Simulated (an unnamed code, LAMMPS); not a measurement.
# Which site? F in place of O in glassy 68B2O3-32K2O (mol %) (83 atoms), part 3 of 4

Aim: make F in place of O at several sites of glassy 68B2O3-32K2O (mol %) (83 atoms), relax each, and compare their energies.

unnamed code; Kohn-Sham DFT, revPBE, PAW (set soft_2), plane waves.

The cell: 26 B, 12 K and 45 O. The quench rate of 100 K/ps is orders of magnitude faster than experiment. The network of bonds at the start is that of the classical potential that made the cell. Sampling is at Γ alone, for a cell whose shortest periodic width is 10 Å.

So far. Step 2 (Single point at the start): The r.m.s. force at the start is 0.93 eV/Å. Step 3 (Relaxation): The relaxation converged after 38 steps, 11.0 eV below its start, with a largest force component of 0.037 eV/Å.

## Step 4: Single point at the relaxed geometry

The electronic structure is read at the final geometry, in a run of its own.

The input, input.yaml:

```yaml
crystal:
  lattice:
    - [10.41178, 0.0, 0.0]
    - [0.0, 10.41178, 0.0]
    - [0.0, 0.0, 10.41178]
  atoms:
    - { symbol: B, position: [0.62915, 0.03953, 0.41724] }
    - { symbol: B, position: [0.96465, 0.7123, 0.0309] }
    - { symbol: B, position: [0.65735, 0.29309, 0.18442] }
    - { symbol: B, position: [0.87012, 0.31495, 0.02227] }
    - { symbol: B, position: [0.28814, 0.69503, 0.04078] }
    - { symbol: B, position: [0.21865, 0.16164, 0.30235] }
    [... 71 atom lines left out ...]
    - { symbol: O, position: [0.61242, 0.72465, 0.41168] }
    - { symbol: O, position: [0.22859, 0.70336, 0.91032] }
    - { symbol: O, position: [0.94378, 0.60715, 0.95503] }
    - { symbol: O, position: [0.19313, 0.63363, 0.12817] }
    - { symbol: O, position: [0.50793, 0.20781, 0.89803] }
    - { symbol: O, position: [0.84232, 0.71676, 0.36838] }
kpoints:
  mp_grid: { grid: [1, 1, 1] }
hamiltonian:
  xc: revpbe
scf:
  occupations: { method: fixed }
output:
  forces: true
  stress: true
  populations: true
  dos:
    method: { smearing: { sigma: 0.1 } }
    de: 0.1
    projected: { site_lists: { B: [B], K: [K], O: [O] } }
  eigenvalues: true
  write_density: true
  write_potential: true
  volumetric_format: npy
  elf: true
```

Run with:

```
> dft run input.yaml --threads 4 --pin off --max-ram 8192MiB --backend cpu --events-out ev --progress --plain --runs-dir out
```

Numbers of over 12 decimals in the logs are rounded to 6 here.

The program printed:

```text
[...]
Crystal: 83 atoms, lattice volume = 1128.691 Å³
Basis set: ecut = 420 eV, 22119 PW (Γ), exchange–correlation on 144×144×144 points (8 copies of the dense FFT grid, shifted against one another)
Bands: 311, of which v1, the nominal top of the filled ones, is band 228 counted from 1 (227 counted from 0)
Symmetry: 1 space group operations
[...]
k-points: 1
[...]
SCF iter   1: F=—  HF=-48230.689897 eV  |F-HF|=—  |Δ(HF+E_count)|=         —  Δρ=4.17e-3  dr2=2.24e-1  ethr=1.77e-3  ⟨swp⟩=5.0  Hψ=1123  notcnv=0  defer=80
[...]
SCF iter  10: F=-48230.686769 eV  HF=-48230.686769 eV  |F-HF|=2.74e-8  |Δ(HF+E_count)|=   2.18e-7  Δρ=1.73e-6  dr2=3.24e-8  ethr=2.19e-11  ⟨swp⟩=26.0  Hψ=3203  notcnv=0
SCF 1 converged in 10 iterations: F = -48230.686769 eV  dr2 = 3.24e-8
[...]
WARN: The input density's exchange-correlation potential varies sharply where the density is thin. Do not read a vacuum level from v_tot or v_xc, or from such a field of the output density. On a cell that repeats whose density bears no net charge and no dipole along the vacuum's axis use v_es (v_loc + v_h of the components); [...]
SCF converged after 10 iterations
Free energy (F): -48230.686769 eV
[...]
Internal energy: -48230.686769 eV  (E = F + TS)
E sigma→0 (E₀):  -48230.686769 eV
Fermi energy:    3.317675 eV
[...]
--- Forces (eV/Å), atoms counted from 1 ---
  atom   1  B      0.00661158     0.00607644     0.00145925
  atom   2  B     -0.01895337    -0.00259168     0.00151160
  atom   3  B     -0.00372656    -0.00317854    -0.01897630
  atom   4  B     -0.01966763    -0.00460561    -0.00424338
  atom   5  B      0.00295864    -0.00333587    -0.00596940
  atom   6  B     -0.02204335     0.02173894     0.03139592
  atom   7  B     -0.02091251    -0.00838765    -0.01653854
  atom   8  B     -0.00098158    -0.01590669     0.00105408
  atom   9  B      0.01650773    -0.00987260     0.00099628
  atom  10  B      0.01334275    -0.00171796    -0.00373522
  atom  11  B     -0.03704017     0.01350151     0.00412559
  atom  12  B      0.01796080     0.00982416    -0.00177514
  atom  13  B     -0.01357971    -0.01782070     0.01014538
  atom  14  B     -0.01787861    -0.00622250    -0.01907346
[...]
atom  82  O      0.00527048    -0.00242173    -0.00109665
  atom  83  O     -0.00490677     0.00227625    -0.00215422
  max |Σ_I F_I| component: 4.37e-5 eV/Å
--- Stress (GPa, compression-positive) ---
        1.158886      -1.047563       0.408419
       -1.047550       0.169278      -0.376185
        0.408419      -0.376172      -0.648671
  P = ⅓ Tr σ = 0.2265 GPa (2.265 kbar)
--- Band table (eV) ---
[...]
--- Löwdin populations: 83 sites ---
  site symbol       q [e]
     0      B      2.4303
     1      B      2.3497
     2      B      2.4125
[...]
82      O      6.5132
  spilling = 0.007449 (of n_electrons = 456.000000)
```

Run time: 27 s. Hardware: 4 threads of Arm Neoverse N1, shared host; peak memory 1.3 GiB; 1.7 min of CPU time.

The program notes that the exchange-correlation potential is rough where the density is thin.

Read from the output:

- free energy: -48230.6868 eV
- free energy per atom: -581.0926 eV/atom
- SCF cycles: 10
- pressure: 0.2265 GPa
- r.m.s. force component: 0.00899 eV/Å
- longest force: 0.04409 eV/Å
- Fermi energy: 3.318 eV
- gap (highest filled to lowest empty level): 3.179 eV
- spilling of the projection: 0.007449

Löwdin charges by element (they lack the spilled electrons, 0.041 e an atom on average):

| element | coordination | atoms | mean charge (e) | spread | least | most |
| --- | --- | --- | --- | --- | --- | --- |
| B | all | 26 | 0.586 | 0.0371 | 0.496 | 0.650 |
| K | all | 12 | 0.892 | 0.0101 | 0.869 | 0.91 |
| O | all | 45 | -0.501 | 0.0951 | -0.856 | -0.408 |

States in the cell by windows of 1 eV, zero at the Fermi level; the larger projections on atomic orbitals stand beside the total:

| from (eV) | to (eV) | total | O p | B p |
| --- | --- | --- | --- | --- |
| -10 | -9 | 12.5 | 8.8 | 1.0 |
| -9 | -8 | 13.2 | 9.1 | 2.0 |
| -8 | -7 | 18.7 | 12.7 | 4.0 |
| -7 | -6 | 23.6 | 15.9 | 6.4 |
| -6 | -5 | 16.1 | 11.0 | 4.3 |
| -5 | -4 | 23.6 | 17.2 | 4.6 |
| -4 | -3 | 34.4 | 27.7 | 4.1 |
| -3 | -2 | 42.8 | 38.5 | 2.2 |
| -2 | -1 | 52.7 | 49.6 | 1.3 |
| -1 | 0 | 29.8 | 28.6 | 0.4 |
| 0 | 1 | 0.8 | 0.8 | 0.0 |
| 1 | 3 | 0.0 | 0.0 | 0.0 |
| 3 | 4 | 2.0 | 0.1 | 0.0 |
| 4 | 5 | 4.5 | 0.2 | 0.3 |

With fixed occupations the program's Fermi level is the highest filled level; weight inside the gap is the broadening of levels at its edges.

Between -26 and -10 eV lie 164 more states.

About 25 of the 456 electrons lie in deeper levels, below the stored range.

The levels nearest the highest filled one (over half full), pooled over k-points and spins:

| level less the highest filled one (eV) | occupation |
| --- | --- |
| -0.441 | 2 |
| -0.321 | 2 |
| -0.293 | 2 |
| -0.247 | 2 |
| -0.161 | 2 |
| 0 | 2 |
| 3.18 | 0 |
| 4.43 | 0 |
| 4.52 | 0 |
| 5.08 | 0 |
| 5.12 | 0 |
| 5.28 | 0 |

Valence density in the ab plane at fractional z = 0.261, with atoms of B and K and O within 0.2 Å of it. It is the smooth field of the valence electrons, not physical close to the nuclei.

Ten steps, logarithmic in the rise over the least value, from '_' (0.0 e/Å³) to '@' (6.4 e/Å³), each cell a mean:
```
__..::--::..______..::----::......--++++==--::....________
::==******--..______..::::......::==****++--..____________
==##%%%%%%**::______......____..::==++++==--..__________..
==##%%@@%%**--______....______..::==++==--::..__________..
--**##%%##==::________________..--++++++--::..............
..::====--::..________________::--++**++==::..::::--::::..
................______________..--==++==--::::--======--::
..__....::----::..______........::::--::....::==++====--::
____..::==++==--::....::--====--............::==++====--..
____..--==++++==::..::==**####++--..______..--++##**++--..
__..::==++====--::..::++##%%%%**--..____..::++%%@@%%**--..
__::==++****==--......==**####++--....::::--++%%@@@@**--..
..--**%%@@%%++::..____::==++==--::--==++====++**##**==::..
..--**@@@@%%++::..______......::--**%%%%##++======--::..__
..--++####**==..______________..==##@@@@%%++--::::....____
..--======--::..........______..--**%%%%**==::........__..
..--====--::....::====--........::==++++==--........______
::==++****==----++##%%**--::::::--------::........________
::==##%%%%**==++##@@@@%%++----====----::....______________
..==**####**++++##%%%%##++========--::....________________
..::--============++++++++======--::....__......__________
____..::::------::::----========::....____........________
______....::::::....::--====--::............::::....______
______..............::====--::....::----::::::::....______
```
Columns run along a (10.4 Å), rows up along b (10.4 Å). Atoms in or near the plane, at fractional coordinates: B at (0.18, 0.57), B at (0.46, 0.13), B at (0.86, 0.65), K at (0.10, 0.86), O at (0.34, 0.21), O at (0.14, 0.44), O at (0.84, 0.52), O at (0.65, 0.39).

Electrostatic potential energy in the ab plane at fractional z = 0.261, with atoms of B and K and O within 0.2 Å of it. With pseudopotentials it is smooth inside the atoms' cores, unlike the true potential.

Ten even steps from '_' (-39 eV) to '@' (9 eV), each cell a mean:
```
@@%%%%%%%%@@@@@@@@@@@@@@@@@@@@@@@@@@@@%%@@@@@@@@@@@@@@@@@@
%%##====++##%%@@@@@@@@@@@@@@@@@@@@@@##**%%@@@@@@@@@@@@@@@@
##--____..++%%@@@@@@@@@@@@@@@@@@@@%%%%##%%@@@@@@@@@@@@@@%%
##::______==%%@@@@@@@@@@@@@@@@@@%%##++++%%@@@@@@@@@@@@@@@@
%%++::..--**%%@@@@@@@@@@@@@@@@@@%%++..--##%%@@@@@@@@@@@@@@
@@%%####%%%%@@@@@@@@@@@@@@@@@@@@%%**++**%%@@@@@@@@@@@@@@@@
@@@@@@@@@@@@@@@@@@@@@@@@@@@@@@@@@@%%%%%%@@@@@@%%****##%%@@
@@@@@@@@@@@@@@@@@@@@@@@@@@%%@@@@@@@@@@@@@@@@%%++____--##@@
@@@@@@%%##++##%%@@@@@@%%######%%@@@@@@@@@@@@%%==____..##@@
@@@@%%**..__..##%%@@%%##==::--**%%@@@@@@@@@@@@##----**%%@@
@@@@%%**..__..**%%@@%%**::____==%%@@@@@@@@@@%%--__::##@@@@
@@@@@@##====**%%@@@@%%##==::::++%%@@@@@@@@@@##..__..##@@@@
@@@@##::__--%%@@@@@@@@%%##**##%%@@@@@@%%%%%%##++==**@@@@@@
@@@@**____::%%@@@@@@@@@@%%%%@@@@@@##::::++%%##%%@@@@@@@@@@
@@%%##++==**@@@@@@@@@@@@@@@@@@@@@@==____--%%%%@@@@@@@@@@@@
%%######%%@@@@@@@@@@@@@@@@@@@@@@@@##--::**@@@@@@@@@@@@@@@@
@@%%##%%%%@@@@@@@@@@@@@@@@@@@@@@@@%%####%%@@@@@@@@@@@@@@@@
@@@@##**##%%@@@@%%====##@@@@@@@@@@@@%%%%%%@@@@@@@@@@@@@@@@
@@@@++..::****##==____::%%%%%%@@@@@@@@@@@@@@@@@@@@@@@@@@@@
@@@@##--====..--++::..====..--##%%@@@@@@@@@@@@@@@@@@@@@@@@
@@@@@@%%%%++..==##%%%%##..____++%%@@@@@@@@@@@@@@@@@@@@@@@@
@@@@@@@@@@%%####%%@@@@%%==..::**@@@@@@@@@@@@@@@@@@@@@@@@@@
@@@@@@@@@@@@@@@@@@@@@@@@%%##%%@@@@@@@@@@@@@@@@%%@@@@@@@@@@
@@@@@@@@@@@@@@@@@@@@@@@@@@@@@@@@@@@@@@@@@@@@@@%%%%@@@@@@@@
```
Columns run along a (10.4 Å; values clipped at the 3rd and 97th percentile), rows up along b (10.4 Å). Atoms in or near the plane, at fractional coordinates: B at (0.18, 0.57), B at (0.46, 0.13), B at (0.86, 0.65), K at (0.10, 0.86), O at (0.34, 0.21), O at (0.14, 0.44), O at (0.84, 0.52), O at (0.65, 0.39).

The highest filled and lowest empty levels differ by 3.18 eV (at Γ alone); a semilocal functional tends to put such gaps too low. In a disordered cell it changes from sample to sample, and tail or defect levels can set it. Mean Löwdin charges: B +0.59, K +0.89, O -0.50 e (they miss 0.74 % of the electrons, so they add up to more than the cell's charge).

(Continued in part 4 of 4.)

[Logs are printed without paths, hosts, clocks, repeated set-up lines and the standing remarks that a program may print on its own settings, such as how far it seeks lower states.]

[Hosts, paths, dates, database ids (printed as entryN), source tags and the programs' standing remarks are cut or masked in the printed files.]
